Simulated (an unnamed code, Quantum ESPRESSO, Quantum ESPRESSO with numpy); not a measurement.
# Quantum ESPRESSO and the unnamed code on the carriers of CdSiN2 (invented, alpha-NaFeO2 type), part 3 of 5

Wanted: the same band-edge quantities of CdSiN2 (invented, alpha-NaFeO2 type) from two programs at one cell.

Quantum ESPRESSO 7.5 and the unnamed code; DFT PBE, scalar-relativistic, plane waves, GBRV ultrasoft pseudopotentials (the session's first sound run).

So far. Step 2 (Ground state, Quantum ESPRESSO): At this level the gap is 0.97 eV on the k-mesh of the self-consistent run, which can miss the band edges.

### Step 4. Effective masses, Quantum ESPRESSO

The curvature is taken from levels at small steps around each extremum, in 13 directions and at two step lengths.

bands.in reads:

```
&CONTROL
  verbosity = 'high'
  calculation = 'bands'
  prefix      = 'x'
  outdir      = './tmp'
  pseudo_dir  = './pseudo'
/
&SYSTEM
  nbnd = 23
  ibrav       = 0
  nat         = 4
  ntyp        = 3
  ecutwfc     = 45.0
  ecutrho     = 270.0
  occupations = 'fixed'
/
&ELECTRONS
  diago_full_acc = .true.
  diago_thr_init = 1.0d-9
  conv_thr         = 1.0d-12
  mixing_beta      = 0.7
  electron_maxstep = 100
/
ATOMIC_SPECIES
 Cd    112.4140  Cd.upf
 Si     28.0850  Si.upf
 N      14.0070  N.upf
CELL_PARAMETERS angstrom
     1.461696236    0.843910716    5.552166746
    -1.461696236    0.843910716    5.552166746
     0.000000000   -1.687821430    5.552166746
ATOMIC_POSITIONS crystal
 Cd     0.000000000   0.000000000   0.000000000
 Si     0.500000000   0.500000000   0.500000000
 N      0.225328850   0.225328850   0.225328850
 N      0.774671150   0.774671150   0.774671150
K_POINTS crystal
 212
   0.000000000  0.000000000  0.000000000 1
   0.001861089 -0.001861089  0.000000000 1
   0.001074500  0.001074500 -0.002149001 1
   0.007069238  0.007069238  0.007069238 1
   0.002075776 -0.000556202 -0.001519573 1
   0.000556202 -0.002075776  0.001519573 1
   0.006314695  0.003682717  0.004998706 1
  -0.003682717 -0.006314695 -0.004998706 1
      [... 204 more points cut here ...]
```

On the command line:

```console
> OMP_NUM_THREADS=1 mpirun -n 4 pw.x -nk 4 -in bands.in > bands.out
```

The program printed:

```text
[banner, memory and clock lines left out]
Program PWSCF v.7.5

     Atomic positions and unit cell read from directory:
     ./tmp/x.save/

     Message from routine setup:
     using ibrav=0 with symmetry is DISCOURAGED, use correct ibrav instead

     G-vector sticks info

     bravais-lattice index     =            0
     lattice parameter (alat)  =      10.9662  a.u.
     unit-cell volume          =     277.3090 (a.u.)^3
     number of atoms/cell      =            4
     number of atomic types    =            3
     number of electrons       =        26.00
     number of Kohn-Sham states=           23
     kinetic-energy cutoff     =      45.0000  Ry
     charge density cutoff     =     270.0000  Ry
     Exchange-correlation= SLA  PW   PBE  PBE
                           (   1   4   3   4   0   0   0)

     celldm(1)=  10.966160  celldm(2)=   0.000000  celldm(3)=   0.000000
     celldm(4)=   0.000000  celldm(5)=   0.000000  celldm(6)=   0.000000

     crystal axes: (cart. coord. in units of alat)
               a(1) = (   0.251884   0.145426   0.956768 )
               a(2) = (  -0.251884   0.145426   0.956768 )
               a(3) = (   0.000000  -0.290851   0.956768 )

     reciprocal axes: (cart. coord. in units 2 pi/alat)
               b(1) = (  1.985037  1.146062  0.348395 )
               b(2) = ( -1.985037  1.146062  0.348395 )
               b(3) = (  0.000000 -2.292123  0.348395 )

     PseudoPot. # 1 for Cd read from file:
     ./pseudo/Cd.upf
     Pseudo is Ultrasoft + core correction, Zval = 12.0
     Using radial grid of  889 points,  6 beta functions with:
                l(1) =   0
                l(2) =   0
                l(3) =   1
                l(4) =   1
                l(5) =   2
                l(6) =   2
     Q(r) pseudized with  6 coefficients,  rinner =    1.000   1.000   1.000
                                                       1.000   1.000

     PseudoPot. # 2 for Si read from file:
     ./pseudo/Si.upf
     Pseudo is Ultrasoft + core correction, Zval =  4.0
     Using radial grid of  899 points,  6 beta functions with:
                l(1) =   0
                l(2) =   0
                l(3) =   1
                l(4) =   1
                l(5) =   2
                l(6) =   2
     Q(r) pseudized with  8 coefficients,  rinner =    0.900   0.900   0.900
                                                       0.900   0.900

     PseudoPot. # 3 for N  read from file:
     ./pseudo/N.upf
     Pseudo is Ultrasoft + core correction, Zval =  5.0
     Using radial grid of  729 points,  4 beta functions with:
                l(1) =   0
                l(2) =   0
                l(3) =   1
                l(4) =   1
     Q(r) pseudized with  8 coefficients,  rinner =    0.900   0.900   0.900

     atomic species   valence    mass     pseudopotential
     Cd               12.00   112.41400     Cd( 1.00)
     Si                4.00    28.08500     Si( 1.00)
     N                 5.00    14.00700     N ( 1.00)

     12 Sym. Ops., with inversion, found

   Cartesian axes

     site n.     atom                  positions (alat units)
         1        Cd     tau(   1) = (   0.0000000   0.0000000   0.0000000  )
         2        Si     tau(   2) = (   0.0000000   0.0000000   1.4351525  )
         3        N      tau(   3) = (  -0.0000000   0.0000000   0.6467625  )
         4        N      tau(   4) = (  -0.0000000   0.0000000   2.2235424  )

   Crystallographic axes

     site n.     atom                  positions (cryst. coord.)
         1        Cd     tau(   1) = (  0.0000000  0.0000000  0.0000000  )
         2        Si     tau(   2) = (  0.5000000  0.5000000  0.5000000  )
         3        N      tau(   3) = (  0.2253289  0.2253289  0.2253289  )
         4        N      tau(   4) = (  0.7746712  0.7746712  0.7746712  )

     number of k points=   212
                       cart. coord. in units 2pi/alat
        k(    1) = (   0.0000000   0.0000000   0.0000000), wk =   0.0094340
        k(    2) = (   0.0073887  -0.0000000   0.0000000), wk =   0.0094340
        k(    3) = (  -0.0000000   0.0073887  -0.0000000), wk =   0.0094340
        k(    4) = (  -0.0000000   0.0000000   0.0073887), wk =   0.0094340
        k(    5) = (   0.0052246   0.0052246   0.0000000), wk =   0.0094340
        k(    6) = (   0.0052246  -0.0052246  -0.0000000), wk =   0.0094340
        [...]

                       cryst. coord.
        k(    1) = (   0.0000000   0.0000000   0.0000000), wk =   0.0094340
        k(    2) = (   0.0018611  -0.0018611   0.0000000), wk =   0.0094340
        k(    3) = (   0.0010745   0.0010745  -0.0021490), wk =   0.0094340
        k(    4) = (   0.0070692   0.0070692   0.0070692), wk =   0.0094340
        k(    5) = (   0.0020758  -0.0005562  -0.0015196), wk =   0.0094340
        k(    6) = (   0.0005562  -0.0020758   0.0015196), wk =   0.0094340
        [...]

     Dense  grid:    20761 G-vectors     FFT dimensions: (  60,  60,  60)

     Smooth grid:    11331 G-vectors     FFT dimensions: (  48,  48,  48)

     The potential is recalculated from file :
     ./tmp/x.save/charge-density

     negative rho (up, down):  2.288E-02 0.000E+00
     Starting wfcs are   21 randomized atomic wfcs +    2 random wfcs

     Band Structure Calculation
     Davidson diagonalization with overlap

     Computing kpt #:     1  of    53 on this pool

     Computing kpt #:     2  of    53 on this pool

     Computing kpt #:     3  of    53 on this pool

     Computing kpt #:     4  of    53 on this pool

     Computing kpt #:     5  of    53 on this pool

     Computing kpt #:     6  of    53 on this pool

     Computing kpt #:     7  of    53 on this pool

     Computing kpt #:     8  of    53 on this pool

     Computing kpt #:     9  of    53 on this pool

     Computing kpt #:    10  of    53 on this pool

     Computing kpt #:    11  of    53 on this pool

     Computing kpt #:    12  of    53 on this pool

     Computing kpt #:    13  of    53 on this pool

     Computing kpt #:    14  of    53 on this pool

     Computing kpt #:    15  of    53 on this pool

     Computing kpt #:    16  of    53 on this pool

[...]
Computing kpt #:    46  of    53 on this pool

     Computing kpt #:    47  of    53 on this pool

     Computing kpt #:    48  of    53 on this pool

     Computing kpt #:    49  of    53 on this pool

     Computing kpt #:    50  of    53 on this pool

     Computing kpt #:    51  of    53 on this pool

     Computing kpt #:    52  of    53 on this pool

     Computing kpt #:    53  of    53 on this pool

     ethr =  1.00E-09,  avg # of iterations = 38.3

     End of band structure calculation

          k = 0.0000 0.0000 0.0000 (  1397 PWs)   bands (ev):

    -5.2053  -1.4755   3.1770   3.9932   3.9932   4.8540   4.8540   5.1018
    11.3542  11.4322  11.4322  11.9905  11.9905  13.6554  18.1656  19.3914
    21.9312  21.9312  23.9768  25.9100  25.9100  27.7743  29.4638

          k = 0.0074-0.0000 0.0000 (  1397 PWs)   bands (ev):

    -5.2051  -1.4754   3.1772   3.9931   3.9933   4.8540   4.8540   5.1019
    11.3447  11.4317  11.4406  11.9894  11.9907  13.6563  18.1663  19.3914
    21.9316  21.9317  23.9764  25.9091  25.9103  27.7738  29.4646

          k =-0.0000 0.0074-0.0000 (  1397 PWs)   bands (ev):

    -5.2051  -1.4754   3.1772   3.9931   3.9933   4.8540   4.8540   5.1019
    11.3447  11.4317  11.4406  11.9894  11.9907  13.6563  18.1663  19.3914
    21.9316  21.9317  23.9764  25.9091  25.9103  27.7738  29.4646

          k =-0.0000 0.0000 0.0074 (  1397 PWs)   bands (ev):

    -5.2053  -1.4757   3.1772   3.9932   3.9932   4.8540   4.8540   5.1023
    11.3520  11.4321  11.4321  11.9906  11.9906  13.6574  18.1656  19.3910
    21.9314  21.9314  23.9771  25.9098  25.9098  27.7737  29.4639

     [... levels at further points cut ...]
          k = 0.0427 1.8751 0.1328 (  1404 PWs)   bands (ev):

    -4.4984  -1.5582   3.6004   3.9690   4.3278   4.3669   4.7722   7.2140
     8.1297   9.5533  10.3595  10.9321  12.2782  15.7714  19.1104  19.6868
    21.2129  23.0827  23.6388  24.3792  26.4384  26.7597  28.0205

     XML data file, pseudopotentials, collected wavefunctions
```

Numbers from this step:

* gap: 0.9333 eV
* least direct gap at the extrema: 1.665 eV

Principal masses from central differences at 0.008 and 0.03 1/Å; none where several bands meet, where no mass tensor could be fitted or where the gap at the point is too small for a parabola; 0.04 and 0.08 1/Å away from Γ, extrapolated to zero step, since the plane-wave count jumps with k. Band extrema:

```
      band                point       k1      k2       k3  valleys in the zone  degeneracy  E - E_VBM (eV)  direct gap there (eV)  m1 (m_e)  m2 (m_e)  m3 (m_e)  DOS mass of one valley (m_e)  conductivity mass (m_e)  non-parabolicity (1/eV)
conduction                    Γ        0       0        0                    1           1          0.9333                  1.665     0.126     0.267     0.267                         0.207                    0.194                        -
conduction    (-0.01,0.38,0.38)  -0.0133  0.3791   0.3791                    6           1           1.685                   2.29      0.34     0.398     0.693                         0.454                    0.435                        -
   valence           Γ-S_0 0.59  -0.0015   0.199  -0.2008                    6           1               0                  2.839     0.324     0.996      1.47                          0.78                    0.629                        -
   valence  (-0.55,-0.55,-0.39)   0.4467  0.4467  -0.3899                    6           1         -0.4098                  3.537     0.337      1.76      4.51                          1.39                    0.798                        -
```

Cartesian directions of the cell. Directional masses, by row:

| band | point | branch from the edge | offset from the edge (eV) | m along 100 (m_e) | m along 010 (m_e) | m along 001 (m_e) | m along 110 (m_e) | m along 101 (m_e) | m along 011 (m_e) | m along 111 (m_e) |
| --- | --- | --- | --- | --- | --- | --- | --- | --- | --- | --- |
| conduction | Γ | 1 | 0 | 0.267 | 0.267 | 0.126 | 0.267 | 0.171 | 0.171 | 0.194 |
| conduction | (-0.01,0.38,0.38) | 1 | 0 | 0.507 | 0.429 | 0.386 | 0.543 | 0.353 | 0.36 | 0.375 |
| valence | Γ-S_0 0.59 | 1 | 0 | 0.854 | 0.942 | 0.394 | 0.823 | 1.03 | 0.768 | 1.36 |
| valence | (-0.55,-0.55,-0.39) | 1 | 0 | 0.337 | 2.34 | 2.77 | 0.588 | 0.6 | 1.77 | 0.732 |

The refined gap is 0.933 eV, 38 meV under the value on the ground-state mesh, which misses an extremum.

### Step 5. Transport from the interpolated bands, Quantum ESPRESSO

The bands are interpolated by star functions and summed on a fine mesh. With rigid bands and one relaxation time τ, the Seebeck coefficient is free of τ and the conductivities scale with it.

This step: DFT PBE, scalar-relativistic, plane waves, GBRV ultrasoft pseudopotentials (Quantum ESPRESSO with numpy post-processing).

Numbers from this step:

- hole density-of-states mass at 300 K: 2.59 m_e, all valleys
- electron density-of-states mass at 300 K: 0.215 m_e, all valleys; rough where light
- gap used: 0.9333 eV

Mean of the diagonal. Table of Seebeck coefficient by n-type doping:

```
n-type doping (cm^-3)  300 K (μV/K)  600 K (μV/K)  900 K (μV/K)
               1.0e17             -          -584          -261
               1.0e18             -          -389          -417
               3.0e18             -          -297          -352
               1.0e19             -          -202          -256
               3.0e19             -          -127          -174
               1.0e20         -35.6         -69.7          -105
               3.0e20           -19         -41.9         -74.2
               1.0e21         -40.9         -71.6         -97.7
```

Mean of the diagonal. Table of Seebeck coefficient by p-type doping:

| p-type doping (cm^-3) | 300 K (μV/K) | 600 K (μV/K) | 900 K (μV/K) |
| --- | --- | --- | --- |
| 1.0e17 | 818 | 895 | -49.7 |
| 1.0e18 | 620 | 716 | 601 |
| 3.0e18 | 526 | 622 | 658 |
| 1.0e19 | 422 | 518 | 576 |
| 3.0e19 | 329 | 424 | 484 |
| 1.0e20 | 231 | 322 | 381 |
| 3.0e20 | 150 | 233 | 290 |
| 1.0e21 | 81.1 | 146 | 197 |

The hot, lightly doped rows show conduction by both carriers. Its onset is set by the gap, which a semilocal level does not get right.

Settings: bands on 12×12×12 points, 1083 star functions (5 a point), sums on 88×88×88; no shift of the gap.

### Step 6. Deformation potentials, Quantum ESPRESSO

Levels of different cells share no zero. Differences between bands need none; single edges are taken against the potential at the nuclei.

This step gave:

| Property | Result |
| --- | --- |
| modulus for uniform scaling (Voigt) | 197.9 GPa |
| conduction volume potential | -6.687 eV, from the electrostatic potential at the nuclei |
| valence volume potential | 1.19 eV, from the electrostatic potential at the nuclei |
| longitudinal constants | 410, 410, 372.8 GPa, along x, y and z of the run's Cartesian frame, ions relaxed |
| effective acoustic potentials | 10.97, 2.28 eV, electrons and holes, as the scattering model takes them: the volume part, with a shear part where a uniaxial potential or b and d were obtained; below cubic symmetry the r.m.s. over the strain directions that were run, each counted once |
| bulk modulus | 196.6 GPa |
| volume deformation potential of the gap | -7.877 eV, dE_gap/dlnV |
| pressure coefficient of the gap | 42.4 meV/GPa |

Central differences at +-0.01; hydro per unit volume strain; mean over a degenerate set; potential at the nuclei: smooth potential under a Gaussian of 0.2 Å, mean over atoms; neither reference gives absolute potentials. Deformation, by row:

| strain | band | point | kx (Å⁻¹) | ky (Å⁻¹) | kz (Å⁻¹) | dE/d(strain), from the electrostatic potential at the nuclei (eV) | the same from the deepest semicore band (eV) | lowest branch less the mean (eV) | highest branch less the mean (eV) |
| --- | --- | --- | --- | --- | --- | --- | --- | --- | --- |
| hydro | conduction | Γ | 0 | 0 | 0 | -6.687 | - | - | - |
| hydro | valence | Γ-S_0 0.59 | 0.431 | -0.743 | 0.001 | 1.19 | - | - | - |
| xx | conduction | Γ | 0 | 0 | 0 | -2.42 | - | - | - |
| xx | valence | Γ-S_0 0.59 | 0.431 | -0.743 | 0.001 | 1.259 | - | - | - |
| xx | valence | Γ-S_0 0.59 | -0.428 | 0.745 | 0.001 | 1.237 | - | - | - |
| xx | valence | Γ-S_0 0.59 | -0.859 | -0.001 | 0.001 | 4.821 | - | - | - |
| zz | conduction | Γ | 0 | 0 | 0 | -15.32 | - | - | - |
| zz | valence | Γ-S_0 0.59 | 0.431 | -0.743 | 0.001 | -1.277 | - | - | - |

One per cent more volume, by uniform scaling, moves the gap of 0.93 eV by -79 meV.

(Continued in part 4 of 5.)

[Launcher and loader lines and one remark on files are left out of these logs.]

[Logs are printed without paths, hosts, clocks, repeated set-up lines and the standing remarks that a program may print on its own settings, such as how far it seeks lower states.]

[Hosts, paths, dates, database ids (printed as entryN), source tags and the programs' standing remarks are cut or masked in the printed files.]
